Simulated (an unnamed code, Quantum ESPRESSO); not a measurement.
# BeTe(110), 5 layers: simulated STM images, part 3 of 5

Wanted: constant-height and constant-current maps of BeTe(110), 5 layers.

Quantum ESPRESSO 7.5; plane-wave DFT, PBEsol, GBRV ultrasoft pseudopotentials; geometry and cross-check by the unnamed code with PAW datasets.

So far. Step 2 (Relaxation with the unnamed code): The relaxation lowers the energy by 107 meV an atom. Held were the atoms numbered 5 and 6; the forces quoted are those on the free ones. Step 4 (Potential by pp.x): The vacuum is flat to 0.1 meV/Å, so its level is well defined. Inside the slab the curve depends on the local part of the pseudopotentials; only the vacuum level has a meaning of its own.

### Step 5. Denser mesh at fixed density

An energy window needs more k-points and empty bands than the ground state, and tightly converged tails in the vacuum.

File nscf.in:

```
&control
  prefix = 'nscf'
  outdir = './out'
  pseudo_dir = './pseudo'
  calculation = 'nscf'
/
&system
  ibrav = 0
  nat = 10
  ntyp = 2
  ecutwfc = 40
  ecutrho = 200
  occupations = 'smearing'
  smearing = 'gaussian'
  degauss = 0.01
  nbnd = 37
/
&electrons
  conv_thr = 1e-09
  mixing_beta = 0.4
  electron_maxstep = 120
  mixing_mode = 'local-TF'
  diago_full_acc = .true.
/
ATOMIC_SPECIES
  Be  9.0122  be_pbesol_v1.4.uspp.F.UPF
  Te  127.6000  te_pbesol_v1.uspp.F.UPF
CELL_PARAMETERS angstrom
  5.66000000000000 0.00000000000000 0.00000000000000
  0.00000000000000 4.00222438150000 0.00000000000000
  0.00000000000000 0.00000000000000 24.00444876300000
ATOMIC_POSITIONS crystal
  Be  0.068220484343 -0.000000000000 0.353531521400
  Te  0.266329227729 0.500000000000 0.327039621704
  Be  0.494833212809 0.500000000000 0.414328036960
  Te  0.745729301833 -0.000000000000 0.416875994726
  Be  0.000000000000 0.000000000000 0.500000000000
  Te  0.250000000000 0.500000000000 0.500000000000
  Be  0.494833212809 0.500000000000 0.585671963040
  Te  0.745729301833 -0.000000000000 0.583124005274
  Be  0.068220484343 0.000000000000 0.646468478600
  Te  0.266329227729 0.500000000000 0.672960378296
K_POINTS automatic
  8 12 1 0 0 0
```

Run with:

```sh
$ cp -r out/scf.save out/nscf.save
$ cp out/scf.xml out/nscf.xml
$ OMP_NUM_THREADS=1 mpirun -n 4 pw.x -nk 1 -in nscf.in > nscf.out
```

What it wrote:

```text
[banner, memory and clock lines left out]
Program PWSCF v.7.5 starts
[citation notice left out]

[...]
Message from routine setup:
[...]
bravais-lattice index     =            0
     lattice parameter (alat)  =      10.6958  a.u.
     unit-cell volume          =    3669.4942 (a.u.)^3
     number of atoms/cell      =           10
     number of atomic types    =            2
     number of electrons       =        50.00
     number of Kohn-Sham states=           37
     kinetic-energy cutoff     =      40.0000  Ry
     charge density cutoff     =     200.0000  Ry
     Exchange-correlation= SLA  PW   PSX  PSC
                           (   1   4  10   8   0   0   0)

[...]
PseudoPot. # 1 for Be read from file:
     ./pseudo/be_pbesol_v1.4.uspp.F.UPF
     Pseudo is Ultrasoft, Zval =  4.0
     Generated by new atomic code, or converted to UPF format
     Using radial grid of  769 points,  6 beta functions with:
                l(1) =   0
                l(2) =   0
                l(3) =   0
                l(4) =   1
                l(5) =   1
                l(6) =   2
     Q(r) pseudized with 10 coefficients,  rinner =    1.000   1.000   1.000
                                                       1.000   1.000

     PseudoPot. # 2 for Te read from file:
     ./pseudo/te_pbesol_v1.uspp.F.UPF
     Pseudo is Ultrasoft + core correction, Zval =  6.0
     Generated by new atomic code, or converted to UPF format
     Using radial grid of  891 points,  5 beta functions with:
                l(1) =   0
                l(2) =   0
                l(3) =   1
                l(4) =   1
                l(5) =   2
     Q(r) pseudized with  6 coefficients,  rinner =    1.800   1.800   1.800
                                                       1.800   1.800

     atomic species   valence    mass     pseudopotential
     Be                4.00     9.01220     Be( 1.00)
     Te                6.00   127.60000     Te( 1.00)

      4 Sym. Ops. (no inversion) found

[...]
number of k points=    35  Gaussian smearing, width (Ry)=  0.0100
[...]
Dense  grid:   175187 G-vectors     FFT dimensions: (  50,  36, 216)

     Smooth grid:   125507 G-vectors     FFT dimensions: (  45,  32, 192)

     The potential is recalculated from file :
     ./out/nscf.save/charge-density

     negative rho (up, down):  1.698E-04 0.000E+00
     Starting wfcs are   45 randomized atomic wfcs

     Band Structure Calculation
     Davidson diagonalization with overlap
     c_bands:  1 eigenvalues not converged
     c_bands:  1 eigenvalues not converged
     c_bands:  1 eigenvalues not converged
     c_bands:  1 eigenvalues not converged
     c_bands:  1 eigenvalues not converged
     c_bands:  1 eigenvalues not converged
     c_bands:  1 eigenvalues not converged

     ethr =  2.00E-12,  avg # of iterations = 93.2

     End of band structure calculation

          k = 0.0000 0.0000 0.0000 ( 15689 PWs)   bands (ev):

  -100.5750-100.5750-100.3602-100.3602-100.3511 -12.9134 -12.3294 -11.6349
   -11.2925 -11.2715  -5.7559  -5.1192  -4.6834  -4.5252  -3.6322  -3.4936
    -3.3059  -2.9458  -2.7991  -2.4365  -2.0605  -1.5976  -1.4017  -1.3606
    -1.0221   1.1831   1.9054   1.9641   2.5931   2.6083   2.7566   2.8907
     3.0119   3.1961   3.4805   3.6796   3.9035

          k = 0.0000 0.1179 0.0000 ( 15691 PWs)   bands (ev):

  -100.5750-100.5750-100.3602-100.3602-100.3511 -12.8714 -12.2925 -11.6062
   -11.2718 -11.2606  -5.7155  -5.0975  -4.6710  -4.4940  -3.6211  -3.5499
    -3.4665  -3.0571  -2.9340  -2.4514  -2.3227  -1.7421  -1.5463  -1.4663
    -1.3885   1.4251   2.1540   2.2548   2.6657   2.6952   2.7578   3.1214
     3.1568   3.3821   3.4987   3.7017   4.0916

[...]
the Fermi energy is    -0.2057 ev
     (compare with:    -0.3676 eV, computed in scf)

[...]
```

Hardware: 4 MPI ranks of Arm Neoverse V2, shared host.

Numbers from this step:

- Fermi energy: -0.2057 eV

```tsv
routine	calls
PWSCF	1
electrons	1
c_bands	1
cegterg	178
h_psi	3476
vloc_psi	3476
fftw	103520
h_psi:calbec	3476
calbec	3476
add_vuspsi	3476
s_psi	3476
cdiaghg	3298
g_psi	3263
init_run	1
```

### Step 6. States from -2 to 0 eV

plot_num = 10 sums |ψ|² between emin and emax. In the Tersoff-Hamann picture the current is taken as proportional to this sum, best at low bias; filled states show at negative sample bias.

File ildos0.in:

```
&inputpp
  prefix = 'nscf'
  outdir = './out'
  filplot = 'ildos0.dat'
  plot_num = 10
  emin = -2.2057
  emax = -0.2057
/
```

Run with:

```sh
$ OMP_NUM_THREADS=1 mpirun -n 4 pp.x -in ildos0.in > ildos0.out
```

What it wrote:

```text
[banner, memory and clock lines left out]
Program POST-PROC v.7.5 starts

          URL

     ./out/nscf.save/

     IMPORTANT: XC functional enforced from input :
     Exchange-correlation= PBESOL
                           (   1   4  10   8   0   0   0)
     Any further DFT definition will be discarded
     Please, verify this is what you really want

     negative rho (up, down):  1.698E-04 0.000E+00

     Calling punch_plot, plot_num =  10
     Writing data to file  ildos0.dat
     Message from routine chdens:
     namelist plot not found or invalid, exiting
```

Read from the output:

| Property | Result |
| --- | --- |
| corrugation, -2 to 0 eV, current set at 3.5 Å | 1.358 Å |
| decay constant κ of the states from -2 to 0 eV (the density falls as exp(−2κz)) | 1.353 Å⁻¹ |

Window -2 to 0 eV. The planar mean of the window's density by height over the top atom:

```tsv
height over the top atom (Å)	planar mean of the window's density (e/Å³)
1.50	0.00639
1.70	0.00394
1.90	0.00238
2.10	0.00141
2.30	8.3e-4
2.50	4.9e-4
2.70	2.8e-4
2.90	1.7e-4
3.10	9.7e-5
3.30	5.6e-5
3.50	3.3e-5
3.70	1.9e-5
3.90	1.1e-5
4.10	6.4e-6
4.30	3.7e-6
4.50	2.2e-6
4.70	1.3e-6
4.90	7.4e-7
```

Density over a1 and a2. Window -2 to 0 eV about the Fermi level; constant height, 2.5 Å over the top atom.

Ten even steps from '_' (0.04 × 1e-3 e/Å³) to '@' (2.26 × 1e-3 e/Å³), each cell a mean:
```
______________..........__________________________
____________..............________________________
________........::::::......______________________
______....::::::::::::::::....____________________
____....::::------------::......__________________
____..::::--====++++====--::....__________________
__....::--==++******++==----::..__________________
__..::--==++**######**++==--::....________________
__..::--==**##%%%%%%##**++--::....________________
....::--++**%%@@@@@@%%##++==::::..________________
....::--++**%%@@@@@@%%##++==--::..________________
....::--++**%%@@@@@@%%##++==--::..________________
....::--==**##%%@@%%%%**++==::....________________
__..::--==++**##%%%%##**==--::....________________
__....::--==++********++==--::....________________
__....::----==++++++++==--::....__________________
____....::----========--::::....__________________
______....::::--------::::....____________________
________......::::::::::....______________________
__________..................______________________
____________..............________________________
______________..........__________________________
```
Columns: a1 from 0 to 0.96; rows upwards: a2 from 0 to 0.972.

Density over a1 and a2. Window -2 to 0 eV about the Fermi level; constant height, 3.5 Å over the top atom.

Ten even steps from '0' (0.05 × 1e-4 e/Å³) to '9' (1.07 × 1e-4 e/Å³), each cell a mean:
```
0001112222222111000000000
0001122222222111000000000
0011222333332211000000000
0112233444433221100000000
0112334455443321100000000
1123345666554322110000000
1123456777665432110000000
1234567888765432110000000
1234568899876543211000001
1234678999986543211000001
1234678999987543211000001
1234678999986543211000001
1234578999876543211000001
1234567888876532210000000
1223456777765432110000000
1123455666654432110000000
0122344555544321100000000
0112233444443221100000000
0011223333332211100000000
0011122233322211000000000
0001112222222111000000000
0001112222222111000000000
```
Columns: a1 from 0 to 0.96; rows upwards: a2 from 0 to 0.972.

Tip height over the top atom over a1 and a2. Window -2 to 0 eV about the Fermi level; constant current, set by the mean density at 3.5 Å.

Ten even steps from '_' (2.55 Å) to '@' (3.89 Å), each cell a mean:
```
::----==++++**************++++==--::..__________..
::--==++++****########******++====--::..______....
--====++****##############****++==--::..______..::
--==++****####%%%%%%%%######**++==--::....__..::::
==++****####%%%%%%%%%%%%####****++==--::......::--
==++**####%%%%%%@@@@%%%%%%####**++==--::....::::--
++**####%%%%@@@@@@@@@@@@%%%%##****++==::::::::--==
++**##%%%%@@@@@@@@@@@@@@%%%%####**++==--::::::--==
++**##%%%%@@@@@@@@@@@@@@@@%%%%##**++==--::::::--==
++**##%%%%@@@@@@@@@@@@@@@@%%%%##**++==--::::----==
****##%%%%@@@@@@@@@@@@@@@@%%%%##**++==--::::--==++
****##%%%%@@@@@@@@@@@@@@@@%%%%##**++==--::::--==++
++**##%%%%@@@@@@@@@@@@@@@@%%%%##**++==--::::----==
++**##%%%%@@@@@@@@@@@@@@@@%%####**++==--::::::--==
++**####%%%%@@@@@@@@@@@@%%%%####**++==--::::::--==
++++**##%%%%%%@@@@@@@@%%%%%%##**++==--::::..::--==
==++**####%%%%%%%%%%%%%%%%####**++==--::......::--
====++**######%%%%%%%%%%####**++++==--........::--
--==++++**################****++==--::..____....::
::--==++++****##########****++++==--::..______..::
::--====++********####******++==--::..__________..
::----==++++**************++++==--::..__________..
```
Columns: a1 from 0 to 0.96; rows upwards: a2 from 0 to 0.972.

Density of the states in the window in the ca plane at fractional y = 0.000, with atoms of Be and Te within 0.2 Å of it.

Ten steps, logarithmic in the rise over the least value, from '0' (0.000 Å⁻³) to '9' (0.068 Å⁻³), each cell a mean:
```
00000000000000000012345789988887777888899875
00000000000000000011236899988998778998899986
00000000000000000001236899887998668997889986
00000000000000000001235799898897667988989975
00000000000000000011234688888987557898888864
00000000000000000112223578888875335788888753
00000000000000001122222357888764224678887532
00000000000000001223321135666542112456665311
00000000000000011233322123444321111234443212
00000000000000011233323333222122222212223333
00000000000000011222235554211123443211124555
00000000000000001122457764311235665321134677
00000000000000001123567764322346776432234677
00000000000000000123566755444456776544445576
00000000000000000123455787766666666666677875
```
Columns run along c (16.0 Å, from fractional 0.01 to 0.67 of the cell), rows up along a (5.7 Å). Atoms in or near the plane, at fractional coordinates: Be at (0.35, 0.07), Te at (0.42, 0.75), Be at (0.50, 0.00), Te at (0.58, 0.75), Be at (0.65, 0.07).

Shared out to the nearest atoms, the density of the states in the window has 72 % on Te; its largest share on one atom is 19 % (Te10), and it takes 7 of the 10 atoms to pass 80 %.

### Step 7. Image for the window 0 to 2 eV

File ildos1.in:

```
&inputpp
  prefix = 'nscf'
  outdir = './out'
  filplot = 'ildos1.dat'
  plot_num = 10
  emin = -0.2057
  emax = 1.7943
/
```

Run with:

```sh
$ OMP_NUM_THREADS=1 mpirun -n 4 pp.x -in ildos1.in > ildos1.out
```

Read from the output:

| Property | Result |
| --- | --- |
| corrugation, 0 to 2 eV, current set at 2.5 Å | 1.289 Å |
| corrugation, 0 to 2 eV, current set at 3.5 Å | 0.9407 Å |
| decay constant κ of the states from 0 to 2 eV (the density falls as exp(−2κz)) | 1.102 Å⁻¹ |

Window 0 to 2 eV. The planar mean of the window's density by height over the top atom:

```tsv
height over the top atom (Å)	planar mean of the window's density (e/Å³)
1.50	0.00266
1.70	0.00177
1.90	0.00116
2.10	7.6e-4
2.30	4.9e-4
2.50	3.1e-4
2.70	2.0e-4
2.90	1.3e-4
3.10	8.4e-5
3.30	5.4e-5
3.50	3.5e-5
3.70	2.2e-5
3.90	1.4e-5
4.10	9.3e-6
4.30	6.0e-6
4.50	3.9e-6
4.70	2.6e-6
4.90	1.7e-6
```

Density over a1 and a2. Window 0 to 2 eV about the Fermi level; constant height, 2.5 Å over the top atom.

Ten even steps from '_' (0.72 × 1e-4 e/Å³) to '@' (7.90 × 1e-4 e/Å³), each cell a mean:
```
@@@@@@%%##**++==--::............::::--==++**##%%@@
@@@@@@%%##**++==--::::............::--==++**##%%@@
%%%%%%####**++==--::::............::----==++**##%%
######****++++==--::::............::::--==++++**##
******++++++====----::..............::::--==++++**
================----::::..............::::----====
----------========--::::....______......::::::----
::::::::----======----::....________........::::::
........::--========--::....__________............
______....----======--::....______________________
________..::--======--::....______________________
________..::--======--::....______________________
______..::--========--::....____________........__
......::::--======----::....________..............
::::------========----::....______......::::::::::
==================--::::....____......::::------==
++++++++++++====----::..............::::----==++++
####******++++==----::............::::--====++****
%%%%####****++==--::::............::::--==++**####
@@@@%%%%##**++==--::::............::--==++**##%%%%
@@@@@@%%##**++==--::............::::--==++**##%%@@
@@@@@@%%##**++==--::............::::--==++**##%%@@
```
Columns: a1 from 0 to 0.96; rows upwards: a2 from 0 to 0.972.

Tip height over the top atom over a1 and a2. Window 0 to 2 eV about the Fermi level; constant current, set by the mean density at 2.5 Å.

Ten even steps from '_' (1.67 Å) to '@' (2.89 Å), each cell a mean:
```
@@@@@@@@@@%%%%##**++====------==++****##%%%%@@@@@@
@@@@@@@@@@%%%%##****++==------==++++**##%%%%@@@@@@
@@@@@@@@%%%%%%##****++==--------==++**####%%%%@@@@
@@@@@@%%%%%%######**++==--------==++****##%%%%%%@@
%%%%%%%%%%%%######**++++==--::--====++**######%%%%
##################****++==--::::--==++++****######
********############**++==--::::::--====++********
++++++****##########**++==--::..::::--====++++++++
----==++****########****==--::......::----======--
....::==++**########****++--::____..::::::----::::
____..--++**########****++--..____....::::::::::..
____::==++**########****++--..____....::::::::::..
::----==++**########****++--::......::::----------
====++++****########**++==--::....::----==========
**********##########**++==--::::::--====++++******
##################****++==--::::----==++******####
%%%%%%%%%%########****++==--::----==++****####%%%%
%%%%%%%%%%%%######**++==--------==++++**####%%%%%%
@@@@@@@@%%%%%%##****++==--------==++**####%%%%@@@@
@@@@@@@@@@%%%%##****++==------====++**##%%%%@@@@@@
@@@@@@@@@@%%%%##**++++==------==++++**##%%%%@@@@@@
@@@@@@@@@@%%%%##**++==--------==++****##%%%%@@@@@@
```
Columns: a1 from 0 to 0.96; rows upwards: a2 from 0 to 0.972.

Density over a1 and a2. Window 0 to 2 eV about the Fermi level; constant height, 3.5 Å over the top atom.

Ten even steps from '0' (1.14 × 1e-5 e/Å³) to '9' (7.39 × 1e-5 e/Å³), each cell a mean:
```
9998776543322222345577899
9988765543322222344567889
8887665443322222334567788
7776655443322222234456677
6655544433222222233445566
4444443333222212223334444
3333333333222111122233333
2212222333222111112222222
1001112222222111111111111
0000012222222111111111100
0000011222221111111111100
0000012222222111111111100
0000112222222111111111111
1111122233222111111222221
2222233333222111122223333
4433333333222111222333444
5555444433222222223344555
7666554433322222233455666
8877665443322222334556778
9888765543322222334567889
9998766543322222344567899
9998776543322222345678899
```
Columns: a1 from 0 to 0.96; rows upwards: a2 from 0 to 0.972.

Tip height over the top atom over a1 and a2. Window 0 to 2 eV about the Fermi level; constant current, set by the mean density at 3.5 Å.

Values in Å, 12 rows by 16 columns, each cell a mean:
```
3.81 3.79 3.75 3.70 3.63 3.55 3.46 3.39 3.36 3.39 3.47 3.56 3.66 3.73 3.78 3.80
3.75 3.74 3.70 3.66 3.60 3.53 3.46 3.38 3.35 3.37 3.44 3.53 3.61 3.68 3.73 3.75
3.65 3.63 3.60 3.58 3.54 3.50 3.45 3.38 3.33 3.33 3.38 3.45 3.53 3.59 3.63 3.65
3.47 3.46 3.46 3.47 3.48 3.47 3.43 3.37 3.31 3.27 3.30 3.35 3.42 3.46 3.49 3.49
3.22 3.22 3.28 3.36 3.42 3.44 3.43 3.37 3.29 3.22 3.22 3.25 3.29 3.31 3.30 3.27
2.95 2.98 3.14 3.28 3.38 3.43 3.42 3.36 3.29 3.20 3.17 3.18 3.20 3.20 3.15 3.07
3.03 3.04 3.17 3.30 3.39 3.43 3.42 3.36 3.29 3.20 3.18 3.19 3.22 3.23 3.19 3.12
3.31 3.31 3.34 3.39 3.44 3.45 3.43 3.37 3.30 3.24 3.24 3.28 3.33 3.36 3.37 3.35
3.54 3.52 3.51 3.51 3.50 3.48 3.44 3.37 3.32 3.29 3.32 3.39 3.46 3.51 3.54 3.55
3.69 3.67 3.64 3.61 3.56 3.51 3.45 3.38 3.34 3.34 3.40 3.48 3.56 3.63 3.67 3.69
3.78 3.76 3.72 3.67 3.61 3.54 3.46 3.38 3.35 3.38 3.45 3.54 3.63 3.70 3.75 3.77
3.81 3.80 3.76 3.70 3.63 3.55 3.47 3.39 3.36 3.40 3.47 3.57 3.66 3.73 3.78 3.81
```
Columns: a1 from 0 to 0.96; rows upwards: a2 from 0 to 0.972.

(Continued in part 4 of 5.)

[Logs are printed without paths, hosts, clocks, repeated set-up lines and the standing remarks that a program may print on its own settings, such as how far it seeks lower states.]

[Hosts, paths, dates, database ids (printed as entryN), source tags and the programs' standing remarks are cut or masked in the printed files.]

[Maps of the electrostatic potential energy from the unnamed code leave out the sawtooth potential of an applied field or a dipole correction, so their vacuum need not be flat; planar profiles and work functions include it.]
